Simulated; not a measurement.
## Formation energy and levels of the self-interstitial Li_i (8-fold void) in Li5AuO4 (C2/m)

Aim: at which Fermi levels does Li_i (8-fold void) in Li5AuO4 (C2/m) change its charge? The model is a cell of 80 host atoms with 1 Li put in.

Method: place-levels on PBEsol runs: charge-transition levels and formation energies with image-charge correction and potential alignment at the atomic sites.

## 1. Starting point

The cell holds 81 atoms: 41 Li, 8 Au and 32 O. Cell: a = 9.403 Å, b = 9.404 Å, c = 9.396 Å, α = 90.0°, β = 102.9°, γ = 90.0°. It derives from Li5AuO4 (space group C2/m). Nearest the centre at fractional (0.712, 0.000, 0.462): Li81 at 0.00 Å, Li66 at 2.09 Å, Li64 at 2.09 Å, Li69 at 2.10 Å, Au52 at 2.10 Å, O56 at 2.33 Å, O60 at 2.33 Å, O73 at 2.33 Å.

As a file:

```xyz
81
Lattice="9.4027 0.0000 -0.0255 0.0000 9.4041 0.0000 -2.0756 0.0000 9.1636" Properties=species:S:1:pos:R:3 pbc="T T T"
Li   -0.5189    7.4521    2.2909
Li    1.8318    2.7501    2.2845
Li    0.0000    2.6571    0.0000
Li    2.3507    7.3591   -0.0064
Li    0.0000    6.7470    0.0000
Li    2.3507    2.0449   -0.0064
Li   -0.5189    1.9519    2.2909
Li    1.8318    6.6540    2.2845
Li    0.0000    0.0000    0.0000
Li    2.3507    4.7020   -0.0064
Au   -0.5189    4.7020    2.2909
Au    1.8318    0.0000    2.2845
O     0.9429    8.0179    1.1430
O     3.2936    3.3159    1.1366
O     0.3699    3.3159    3.4324
O     2.7206    8.0179    3.4260
O     0.9429    1.3861    1.1430
O     3.2936    6.0882    1.1366
O     0.3699    6.0882    3.4324
O     2.7206    1.3861    3.4260
Li   -1.5567    7.4521    6.8727
Li    0.7940    2.7501    6.8663
Li   -1.0378    2.6571    4.5818
Li    1.3129    7.3591    4.5754
Li   -1.0378    6.7470    4.5818
Li    1.3129    2.0449    4.5754
Li   -1.5567    1.9519    6.8727
Li    0.7940    6.6540    6.8663
Li   -1.0378    0.0000    4.5818
Li    1.3129    4.7020    4.5754
Au   -1.5567    4.7020    6.8727
Au    0.7940    0.0000    6.8663
O    -0.0949    8.0179    5.7248
O     2.2558    3.3159    5.7184
O    -0.6679    3.3159    8.0142
O     1.6828    8.0179    8.0078
O    -0.0949    1.3861    5.7248
O     2.2558    6.0882    5.7184
O    -0.6679    6.0882    8.0142
O     1.6828    1.3861    8.0078
Li    4.1824    7.4521    2.2782
Li    6.5331    2.7501    2.2718
Li    4.7013    2.6571   -0.0127
Li    7.0520    7.3591   -0.0191
Li    4.7013    6.7470   -0.0127
Li    7.0520    2.0449   -0.0191
Li    4.1824    1.9519    2.2782
Li    6.5331    6.6540    2.2718
Li    4.7013    0.0000   -0.0127
Li    7.0520    4.7020   -0.0191
Au    4.1824    4.7020    2.2782
Au    6.5331    0.0000    2.2718
O     5.6443    8.0179    1.1303
O     7.9950    3.3159    1.1239
O     5.0713    3.3159    3.4197
O     7.4219    8.0179    3.4133
O     5.6443    1.3861    1.1303
O     7.9950    6.0882    1.1239
O     5.0713    6.0882    3.4197
O     7.4219    1.3861    3.4133
Li    3.1446    7.4521    6.8599
Li    5.4953    2.7501    6.8536
Li    3.6635    2.6571    4.5691
Li    6.0142    7.3591    4.5627
Li    3.6635    6.7470    4.5691
Li    6.0142    2.0449    4.5627
Li    3.1446    1.9519    6.8599
Li    5.4953    6.6540    6.8536
Li    3.6635    0.0000    4.5691
Li    6.0142    4.7020    4.5627
Au    3.1446    4.7020    6.8599
Au    5.4953    0.0000    6.8536
O     4.6065    8.0179    5.7121
O     6.9572    3.3159    5.7057
O     4.0334    3.3159    8.0015
O     6.3841    8.0179    7.9951
O     4.6065    1.3861    5.7121
O     6.9572    6.0882    5.7057
O     4.0334    6.0882    8.0015
O     6.3841    1.3861    7.9951
Li    5.7348    0.0000    4.2162
```

The host's dielectric constants go in as inputs: principal values (3.02, 4.18, 4.33) for the electrons alone, principal values (5.41, 8.74, 10.09) with the ions, from a response run on this crystal (DFPT, PBEsol) at that run's own cell.

The cell's shortest repeat is 9.4 Å.

## 2. Charge states

A transition level is the Fermi level at which two charge states cost the same, so each charge needs its own total energy, at its own relaxed structure.

Each atom starts 0.05 Å or so off its site in a random direction: a symmetric start keeps its symmetry, and would miss off-centre moves and Jahn–Teller distortions. Forces are taken at one point at (¼, ¼, ¼). The cell holds 1 electron more than the neutral one, with a uniform background that keeps it neutral on the whole.

The sampling was tested on the host first: at the k-points planned (1x1x1 shifted 0.25 0.25 0.25) its energy lies 0.000 eV an atom from the dense-mesh value, under the bound of 0.02 eV set for this test; that bounds the host's error, not the defect's.

One of the inputs; charge, spin and start change from state to state.

Input file qm1.relax_smeared/input.yaml:

```yaml
crystal:
  lattice:
    - [4.70134262, 0.0, -0.01274326]
    - [0.0, 9.40405317, 0.0]
    - [-1.03781253, 0.0, 4.58179354]
  atoms:
    - { symbol: Li, position: [0.0, 0.7924353, 0.5] }
    - { symbol: Li, position: [0.5, 0.2924353, 0.5] }
    - { symbol: Li, position: [0.0, 0.28254642, 0.0] }
    - { symbol: Li, position: [0.5, 0.78254642, 0.0] }
    - { symbol: Li, position: [0.0, 0.71745358, 0.0] }
    - { symbol: Li, position: [0.5, 0.21745358, 0.0] }
    - { symbol: Li, position: [0.0, 0.2075647, 0.5] }
    - { symbol: Li, position: [0.5, 0.7075647, 0.5] }
    - { symbol: Li, position: [0.0, 0.0, 0.0] }
    - { symbol: Li, position: [0.5, 0.5, 0.0] }
    - { symbol: Au, position: [0.0, 0.5, 0.5] }
    - { symbol: Au, position: [0.5, 0.0, 0.5] }
    - { symbol: O, position: [0.25579724, 0.85260183, 0.25018147] }
    - { symbol: O, position: [0.75579724, 0.35260183, 0.25018147] }
    - { symbol: O, position: [0.24420276, 0.35260183, 0.74981853] }
    - { symbol: O, position: [0.74420276, 0.85260183, 0.74981853] }
    - { symbol: O, position: [0.25579724, 0.14739817, 0.25018147] }
    - { symbol: O, position: [0.75579724, 0.64739817, 0.25018147] }
    - { symbol: O, position: [0.24420276, 0.64739817, 0.74981853] }
    - { symbol: O, position: [0.74420276, 0.14739817, 0.74981853] }
  supercell: [2, 1, 2]
  defects:
    - { interstitial: { symbol: Li, position: [0.711916, 0.0, 0.462084] } }
total_charge: -1
basis:
  ecutwfc: 420
  xc_grid: 2
hamiltonian:
  xc: pbesol
kpoints:
  mp_grid: { grid: [1, 1, 1], shift: [0.25, 0.25, 0.25] }
scf:
  occupations: { method: fermi_dirac, width: 0.01 }
  max_iter: 60
output:
  forces: true
  charged_corrections:
    epsilon: [[3.54, 0.0, 0.64], [0.0, 4.18, 0.0], [0.64, 0.0, 3.81]]
    static_epsilon: [[7.29, 0.0, 2.29], [0.0, 8.74, 0.0], [2.29, 0.0, 8.21]]
relax:
  f_tol: 0.02
  max_steps: 80
  random_displacement: { amplitude: 0.05, seed: 4659 }
checkpoint:
  write: "../qm1.relax_smeared.run"
  compress: false
  write_wavefunctions: true
  write_every: 100000
```

Started as:

```sh
> dft run input.yaml --threads 4 --pin off --max-ram 7536MiB --backend cpu --events-out ev --progress --plain --runs-dir out
```

The relaxed structure is kept and the sampling changed to a 2×2×2 shifted mesh.

The run of this state that the levels use, under PBEsol:

Input file qm1.point/input.yaml:

```yaml
crystal:
  checkpoint: "../qm1.relax_smeared.run"
  host: checkpoint
total_charge: -1
basis:
  ecutwfc: 420
  xc_grid: 2
hamiltonian:
  xc: pbesol
kpoints:
  mp_grid: { grid: [2, 2, 2], shift: [0.5, 0.5, 0.5] }
scf:
  occupations: { method: fermi_dirac, width: 0.01 }
  max_iter: 60
output:
  forces: true
  eigenvalues: true
  charged_corrections:
    epsilon: [[3.54, 0.0, 0.64], [0.0, 4.18, 0.0], [0.64, 0.0, 3.81]]
    static_epsilon: [[7.29, 0.0, 2.29], [0.0, 8.74, 0.0], [2.29, 0.0, 8.21]]
    defect_position: [0.711916, 0.0, 0.462084]
  eigenstates: { localisation: true }
  populations: true
  band_densities: [{ bands: [v1, v1] }, { bands: [c1, c1] }]
  write_density: true
  write_potential: true
  volumetric_format: npy
checkpoint:
  read: "../qm1.relax_smeared.run"
  write: "../qm1.point.run"
  compress: false
  write_wavefunctions: false
  write_every: 100000
```

Relaxations under PBEsol at one point at (¼, ¼, ¼); times on 4 threads of Arm Neoverse V1, shared host:

| charge | moment (μB) | occupations | outcome | steps | largest displacement against the far atoms (Å) | time |
| --- | --- | --- | --- | --- | --- | --- |
| −1 | 0 | fixed | not converged | - | - | 42 s |
| −1 | 0 | fermi-dirac | converged | 22 | 0.74 | 6.1 min |
| 0 | 1 | fixed | not converged | - | - | 1.8 min |
| 0 | 1 | fermi-dirac | converged | 12 | 0.59 | 6.6 min |
| +1 | 0 | fixed | converged | 6 | 0.44 | 70 s |
| −1 | 2 | fixed | not converged | - | - | 1.8 min |
| −1 | 2 | fermi-dirac | converged | 7 | 0.44 | 3.6 min |

Single points under PBEsol at a 2×2×2 shifted mesh; times on 4 threads of Arm Neoverse V1, shared host:

| charge | moment (μB) | occupations | outcome | time |
| --- | --- | --- | --- | --- |
| −1 | 0 | fermi-dirac | converged | 94 s |
| 0 | 1 | fermi-dirac | converged | 3.5 min |
| +1 | 0 | fermi-dirac | converged | 97 s |
| −1 | 2 | fermi-dirac | converged | 3.5 min |

Distances (Å) from Li81 to the nearest atoms after relaxation with PBEsol:

| charge | moment (μB) | 1. | 2. | 3. | 4. | 5. | 6. |
| --- | --- | --- | --- | --- | --- | --- | --- |
| −1 | 0 | O 1.84 | O 1.95 | Li 2.27 | Li 2.31 | Li 2.35 | Au 2.42 |
| −1 | 2 | O 2.16 | O 2.17 | O 2.18 | O 2.18 | Li 2.29 | Li 2.29 |
| 0 | 1 | O 2.00 | O 2.00 | Li 2.30 | Li 2.30 | Li 2.33 | O 2.35 |
| +1 | 0 | O 2.14 | O 2.14 | O 2.14 | O 2.14 | Li 2.30 | Li 2.30 |

## 3. place-levels, PBEsol

A charged cell interacts with its images and the background, and its potential has another zero than the host's. place-levels removes the first by a point-charge model, screened by the static dielectric constant since the ions have relaxed around the charge, and the second by comparing potentials at atoms far from the defect.

The host is a run of the defect-free crystal in the same cutoffs, grids and k-points, so that basis and sampling errors cancel in part in the differences. Its band edges come from a run of the primitive cell that searches the zone for them. The host is run in a cell of 20 atoms on a matching mesh. Chemical potentials are energies per atom of Li (bcc), run with the same functional and cutoff.

Input file levels.point.yaml:

```yaml
host:
  run: host.point.run
  levels_from: { run: edges.point.run }
states: [qm1.point.run, q0_M1.point.run, qp1.point.run, qm1_M2.point.run]
geometry_from:
  qm1.point.run: qm1.relax_smeared.run
  q0_M1.point.run: q0_M1.relax_smeared.run
  qp1.point.run: qp1.relax.run
  qm1_M2.point.run: qm1_M2.relax_smeared.run
  host.point.run: host.relax.run
chemical_potentials:
  Li:
    energy: -202.99658
    dataset: "<sha256 of the dataset>"
epsilon:
  - [3.54, 0.0, 0.64]
  - [0.0, 4.18, 0.0]
  - [0.64, 0.0, 3.81]
static_epsilon:
  - [7.29, 0.0, 2.29]
  - [0.0, 8.74, 0.0]
  - [2.29, 0.0, 8.21]
vertical:
  - { from: qm1.point.run, to: qm1.point_neutral.run }
  - { from: qp1.point.run, to: qp1.point_neutral.run }
  - { from: qm1_M2.point.run, to: qm1_M2.point_neutral.run }
```

Started as:

```sh
> dft place-levels levels.point.yaml -- --threads 4 --pin off --max-ram 7536MiB
```

Numbers of over 12 decimals in the logs are rounded to 6 here.

The program printed:

```text
[... repeated set-up lines and file paths are left out, and long positions are rounded to six places ...]
(+1/0) 1.820 eV above the valence edge, 0.229 eV under the conduction edge
(0/-1) 2.258 eV above the valence edge (+2.267 eV without the band-filling correction), in the conduction band
formation energy of charge +1: -1.685 eV with the Fermi level at the valence edge
formation energy of charge 0: +0.135 eV with the Fermi level at the valence edge
formation energy of charge -1: +2.393 eV with the Fermi level at the valence edge
vertical -1 to 0: no energy, since no alignment is typed
  the change from vertical[0].from (qm1.point.run) to vertical[0].to (qm1.point_neutral.run): by its potential at epsilon [[3.54, 0, 0.64], [0, 4.18, 0], [0.64, 0, 3.81]] it stands at 0.735 0.992 0.783, with an rms radius of about 2.3 Å (1.3 1.4 1.3 Å across [...]
vertical +1 to 0: no energy, since no alignment is typed
  the change from vertical[1].from (qp1.point.run) to vertical[1].to (qp1.point_neutral.run): by its potential at epsilon [[3.54, 0, 0.64], [0, 4.18, 0], [0.64, 0, 3.81]] it is spread over the cell along a vector, with an rms radius of about 5.7 Å (2.7 2.4 [...]
vertical -1 to 0: no energy, since no alignment is typed
  the change from vertical[2].from (qm1_M2.point.run) to vertical[2].to (qm1_M2.point_neutral.run): by its potential at epsilon [[3.54, 0, 0.64], [0, 4.18, 0], [0.64, 0, 3.81]] it stands at 0.750 0.000 0.008, with an rms radius of about 4.5 Å (1.2 1.3 4.1 Å [...]
  edges by pbesol of host.levels_from (edges.point.run), its mesh sampled to repeats of 28.19 Å (the valence edge +0.066 eV and the conduction edge -0.123 eV from those of the host's own run), gap 2.050 eV; the host is sampled to repeats of 23.43 Å
  the defect's cells are sampled to repeats of 23.43 Å, like sampling
  charge +1: -130377.8319 eV with its correction of +0.350 eV, at epsilon [[7.29, 0, 2.29], [0, 8.74, 0], [2.29, 0, 8.21]], aligned at sites: +0.0675 eV, mean over 40 atomic sites at or beyond 4.70 Å from the defect at [0.7119, 0.0000, 0.4621], with +0.000000 [...]
  charge 0: +0.000 eV for its dipole among its images, +0.038 omitted
  charge -1: -130362.7019 eV with its correction of +0.122 eV, at epsilon [[7.29, 0, 2.29], [0, 8.74, 0], [2.29, 0, 8.21]], aligned at sites: +0.1607 eV, mean over 40 atomic sites at or beyond 4.70 Å from the defect at [0.7119, 0.0000, 0.4621], with -0.006748 [...]
  charge -1: states[0] (qm1.point.run) stands 0.095 eV higher, with a moment of 0.00 μB against 2.00
  of states[2] (qp1.point.run): it parts from the run at its places by a charge that spreads by about 4.4 Å along one vector (1.6 Å or more is wide), by its potential at epsilon [[3.54, 0, 0.64], [0, 4.18, 0], [0.64, 0, 3.81]], taken for that of held ions [...]
  of states[1] (q0_M1.point.run): its alignment with the host at atomic sites is doubtful: the mean over the far sites moves by +0.0573 eV from their farther parts to their nearer, more than 0.05 eV. [...]
  of states[3] (qm1_M2.point.run): it parts from the run at its places by a charge that spreads by about 4.1 Å along one vector (1.6 Å or more is wide), by its potential at epsilon [[3.54, 0, 0.64], [0, 4.18, 0], [0.64, 0, 3.81]], taken for that of held ions [...]
  of states[0] (qm1.point.run): its alignment with the host at atomic sites is doubtful: the mean over the far sites moves by -0.0968 eV from their farther parts to their nearer, more than 0.05 eV. [...]
  of vertical[0].from (qm1.point.run): its displacements don't fall off away from the defect: farther atoms stand 0.054 Å off the host's places. [...]
  of vertical[0].to (qm1.point_neutral.run): its displacements don't fall off away from the defect: farther atoms stand 0.054 Å off the host's places. [...]
  of vertical[1].from (qp1.point.run): its displacements don't fall off away from the defect: farther atoms stand 0.031 Å off the host's places. [...]
  vertical[1].to (qp1.point_neutral.run): levels filled in part (TS 0.001 eV): its energy is of no whole electron's
  of vertical[1].to (qp1.point_neutral.run): its displacements don't fall off away from the defect: farther atoms stand 0.031 Å off the host's places. [...]
  of vertical[2].from (qm1_M2.point.run): 2 of its atoms bear a moment where their sites in the host bear none, a quarter or more of an element's: the host was run without spin, so run it with spin; [...]
  vertical[2].to (qm1_M2.point_neutral.run): levels filled in part (TS 0.011 eV): its energy is of no whole electron's
  of vertical[2].to (qm1_M2.point_neutral.run): its displacements don't fall off away from the defect: farther atoms stand 0.048 Å off the host's places. [...]
```

The job ended after 0.51 s (4 threads of Arm Neoverse V1, shared host).

[end of part 1 of 2]

[Logs are printed without paths, hosts, clocks, repeated set-up lines and the standing remarks that a program may print on its own settings, such as how far it seeks lower states.]

[Hosts, paths, dates, database ids (printed as entryN), source tags and the programs' standing remarks are cut or masked in the printed files.]

[Where a table of states has a column of steps, it counts the stored structures, which are thinned; the runs took as many ionic steps or more.]

[A defect's name tells the site on which it was built; relaxed atoms can leave that site.]

[For some hosts the program warned that the k-mesh of the response run may be too coarse for force constants and the static dielectric constant; such warnings are not shown here.]
